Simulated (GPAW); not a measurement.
# SnS (puckered monolayer (GeS type)): G0W0 with GPAW, start to end, part 2 of 2

Wanted: ground state, empty states, screening and self-energy for SnS (puckered monolayer (GeS type)).

GPAW 26.7.0; LDA and many-body steps on it, plane waves. Known limits of the many-body steps: not at the basis limit; no spin-orbit coupling.

So far. Step 4 (Bands along the symmetry lines): The gap is 1.167 eV, as in the run before at this level. Step 5 (Empty states on the mesh, 8×8×1 mesh, 358 bands): On this mesh the gap is 1.167 eV.

### 6. Screening and self-energy, 8×8×1 mesh, 161 bands, screening to 48 eV

G0W0 replaces the xc potential by the self-energy, built once from these orbitals. Only a window of levels is corrected, while the sums run over the empty bands that the input names.

This step: G0W0 on LDA, plane waves, PAW.

Contents of run.py:

```python
import json
import numpy as np
from gpaw.mpi import world
from gpaw.response.g0w0 import G0W0

gw = G0W0('full.gpw',
    filename='gw',
    kpts=[0, 15],
    bands=(18, 22),
    ecut=48,
    nbands=161,
    truncation='2D',
    integrate_gamma='sphere',
    q0_correction=True,
    frequencies={'type': 'nonlinear', 'domega0': 0.15, 'omega2': 15.0},
    eta=0.1,
    nblocksmax=True)
gw.calculate()
res = {mode: {k: v for k, v in r.items() if k != 'sigma_eskwn'}
       for mode, r in gw.all_results.items()}

if world.rank == 0:
    with open('result.json', 'w') as f:
        json.dump(res, f, default=lambda x: x.tolist())
```

On the command line:

```sh
mpirun -n 16 gpaw python run.py
```

Numbers of over 12 decimals in the logs are rounded to 6 here.

What it wrote:

```text
Using integrator: PointIntegrator
NonLinearFrequencyDescriptor(from 0.000 to 63.793 eV, 155 points)
Nonperiodic BCs:  [False False  True]
Using integrator: PointIntegrator
NonLinearFrequencyDescriptor(from 0.000 to 63.793 eV, 155 points)
Nonperiodic BCs:  [False False  True]
Applying analytical 2D correction to W:
    Evaluating Gamma point contribution to W on a 15x15x1 grid
  ___  _ _ _
 |   || | | |
 | | || | | |
 |__ ||_____|
 |___|

BZ k-points: Symmetries present (total): 2

  [... matrices ...]
64 k-points: 8 x 8 x 1 Monkhorst-Pack grid + [1/16,1/16,0.000000]
25 k-points in the irreducible part of the Brillouin zone
       k-points in crystal coordinates                weights
   0:     0.00000000    0.00000000    0.00000000          1/64
   1:     0.00000000    0.12500000    0.00000000          2/64
   2:     0.00000000    0.25000000    0.00000000          2/64
   3:     0.00000000    0.37500000    0.00000000          2/64
   4:     0.00000000    0.50000000    0.00000000          1/64
   5:     0.12500000    0.00000000    0.00000000          2/64
   6:     0.12500000    0.12500000    0.00000000          4/64
   7:     0.12500000    0.25000000    0.00000000          4/64
   8:     0.12500000    0.37500000    0.00000000          4/64
   9:     0.12500000    0.50000000    0.00000000          2/64
          ...
  24:     0.50000000    0.50000000    0.00000000          1/64

Distributing spins, k-points and bands (1 x 2 x 4) over 2 processes
Number of blocks: 8

Quasi particle states:
k-points (IBZ indices): [0, 15]
Band range: (18, 22)
  [... matrices ...]
Computational parameters:
Plane wave cut-off: 48 eV
Number of bands: 161
Coulomb cutoff: 2D
Broadening: 0.1 eV

fxc modes: GW
Kernel: RPA
Using full-frequency real axis integration
Summing all q:

Calculating screened Coulomb potential
2D Coulomb truncation
NonLinearFrequencyDescriptor(from 0.000 to 63.793 eV, 155 points)
Removing empty qpoint cache files...

Calculating chi0 body with:
    Ground state adapter containing:
    Number of spins: 1
    Number of kpoints: 64
    Number of irreducible kpoints: 25
    Number of completely occupied states: 20
    Number of partially occupied states: 20
    Occupied states memory: 8.544921875 M / cpu

    Linear response parametrization:
    q_c: [0.0, 0.0, 0.0]
    Number of frequency points: 155
    Planewave cutoff: 48.0
    Number of bands: 161
    Number of planewaves: 155
    Broadening (eta): 0.1
    comm.size: 16
    kncomm.size: 2
    blockcomm.size: 8

    Memory estimate of potentially large arrays:
        chi0_wGG: 7.102728 M / cpu
Integrating chi0 body.

Symmetries of q_c:
    Direct symmetries (Uq -> q): 2
    Indirect symmetries (TUq -> q): 2
In total 4 allowed symmetries.

  [... matrices ...]
25 groups of equivalent kpoints. 60.9375% reduction.

Integral kind: spectral function
Integrating chi0 head and wings.

Symmetries of q_c:
    Direct symmetries (Uq -> q): 2
    Indirect symmetries (TUq -> q): 2
In total 4 allowed symmetries.

  [... matrices ...]
25 groups of equivalent kpoints. 60.9375% reduction.

Integral kind: spectral function wings

Calculating chi0 body with:
    Ground state adapter containing:
    Number of spins: 1
    Number of kpoints: 64
    Number of irreducible kpoints: 25
    Number of completely occupied states: 20
    Number of partially occupied states: 20
    Occupied states memory: 8.544921875 M / cpu

    Linear response parametrization:
[... the further q-points ...]

Results:
f:      Occupation numbers
eps:     KS-eigenvalues [eV]
vxc:     KS vxc [eV]
exx:     Exact exchange [eV]
sigma:   Self-energies [eV]
dsigma:  Self-energy derivatives
Z:       Renormalization factors
qp:      QP-energies [eV]

k-point 0 (0): (0.000, 0.000, 0.000)                GW
band       f     eps     vxc     exx   sigma  dsigma       Z      qp
                                                                   GW
  18   1.000  -2.031 -14.799 -17.407   2.495  -0.437   0.696  -2.110
  19   1.000  -0.074 -15.468 -17.140   1.659  -0.381   0.724  -0.083
  20   0.000   1.155  -9.542  -5.787  -2.746  -0.325   0.755   1.917
  21   0.000   3.475 -10.317  -5.779  -3.569  -0.339   0.747   4.199

k-point 1 (15): (0.375, 0.000, 0.000)                GW
band       f     eps     vxc     exx   sigma  dsigma       Z      qp
                                                                   GW
  18   1.000  -0.905 -13.732 -15.015   1.235  -0.390   0.719  -0.940
  19   1.000  -0.012 -15.495 -16.441   1.142  -0.362   0.734   0.131
  20   0.000   1.353 -12.290  -8.388  -2.716  -0.330   0.752   2.244
  21   0.000   2.428 -11.046  -6.923  -2.948  -0.357   0.737   3.294
```

It took 3 min on 16 MPI ranks of Arm Neoverse V2, shared host; peak memory 7.3 GiB.

This step gave:

| Item | Value |
| --- | --- |
| G0W0 gap on the points computed | 1.785 eV |
| least direct G0W0 gap on the computed points | 2.000 eV |
| Z at the valence top | 0.7345 |
| Z at the conduction bottom | 0.7547 |
| starting gap on the mesh | 1.167 eV |
| k of the valence top | 0.375, 0, 0 |
| k of the conduction bottom | 0, 0, 0 |

The gap on the mesh goes from 1.17 eV to 1.79 eV, a correction of +0.62 eV.

Limits: finite bands, cutoff and mesh; no spin-orbit coupling. v1 is the top filled band, c1 the lowest empty one. Levels before and after the correction, in eV, zero at the valence-band top of each column:

|  | conduction bottom | valence top |
| --- | --- | --- |
| Kohn-Sham | 1.17 | 0.00 |
| G0W0 | 1.79 | 0.00 |

|  | level | energy (eV) |
| --- | --- | --- |
| Kohn-Sham | Γ v2 | -2.019 |
| Kohn-Sham | Γ v1 | -0.061 |
| Kohn-Sham | Γ c1 | 1.167 |
| Kohn-Sham | Γ c2 | 3.487 |
| Kohn-Sham | (0.375 0 0) v2 | -0.893 |
| Kohn-Sham | (0.375 0 0) v1 | 0.000 |
| Kohn-Sham | (0.375 0 0) c1 | 1.365 |
| Kohn-Sham | (0.375 0 0) c2 | 2.441 |
| G0W0 | Γ v2 | -2.241 |
| G0W0 | Γ v1 | -0.214 |
| G0W0 | Γ c1 | 1.785 |
| G0W0 | Γ c2 | 4.068 |
| G0W0 | (0.375 0 0) v2 | -1.071 |
| G0W0 | (0.375 0 0) v1 | 0.000 |
| G0W0 | (0.375 0 0) c1 | 2.113 |
| G0W0 | (0.375 0 0) c2 | 3.163 |

### 7. Where the time went

Times are wall times on 16 MPI ranks of Arm Neoverse V2, shared host, good to a factor of about two.

| step | time | share | memory (GiB) |
| --- | --- | --- | --- |
| relaxation | 2.2 min | 24 % | 4.0 |
| ground state | 7.4 s | 1 % | 3.0 |
| bands along the symmetry lines | 8.5 s | 2 % | 2.8 |
| empty states on the mesh | 3.7 min | 40 % | 25 |
| screening and self-energy | 3 min | 33 % | 7.3 |

### 8. Results

| Item | Value |
| --- | --- |
| LDA gap | 1.17 eV, indirect |
| G0W0 gap on the mesh | 1.79 eV |
| GW settings | 8×8×1 mesh, 161 bands, screening to 48 eV, full frequency, Hilbert transform |
| known limits | not at the basis limit; no spin-orbit coupling |

What this shows: G0W0 moves the gap on the mesh from 1.17 eV to 1.79 eV (+0.62 eV), with Z of 0.73 and 0.75 at the edges. Only 2 of the mesh's irreducible points were corrected, so a valley elsewhere could overtake. Against experiment, by G0W0@LDA: the direct gap of 2.00 eV lies +0.05 eV from the measured 1.95 eV (exciton, 300 K, on SiO2, 2022). An exciton line or allowed optical edge lies below the quasiparticle gap by the binding energy; a forbidden edge can push the onset above it. The computed sheet is free-standing; a substrate or cover screens it further and lowers both gap and binding, while the exciton line moves little. The calculation has static nuclei and no excitons; a measured gap holds zero-point and thermal motion, which mostly lowers it. Bands and cutoff are finite, so the gap is not at the basis limit. The miss can reach some tenths of an eV and take either sign; the mesh is an error of its own. These stock PAW sets were not made for GW. In the G0W0 run levels were corrected at 2 k points alone, so a gap called «on the mesh» is the least over those, and an edge elsewhere would be missed. The many-body steps are scalar-relativistic: spin-orbit coupling is not in them.

[Paths, hosts, dates, memory and timing lines, banners, echoed tables and standing remarks are left out of the program output.]

[Logs are printed without paths, hosts, clocks, repeated set-up lines and the standing remarks that a program may print on its own settings, such as how far it seeks lower states.]

[Runs of the session that timed out or met a known fault of the program may be left out.]

[Hosts, paths, dates, database ids (printed as entryN), source tags and the programs' standing remarks are cut or masked in the printed files.]
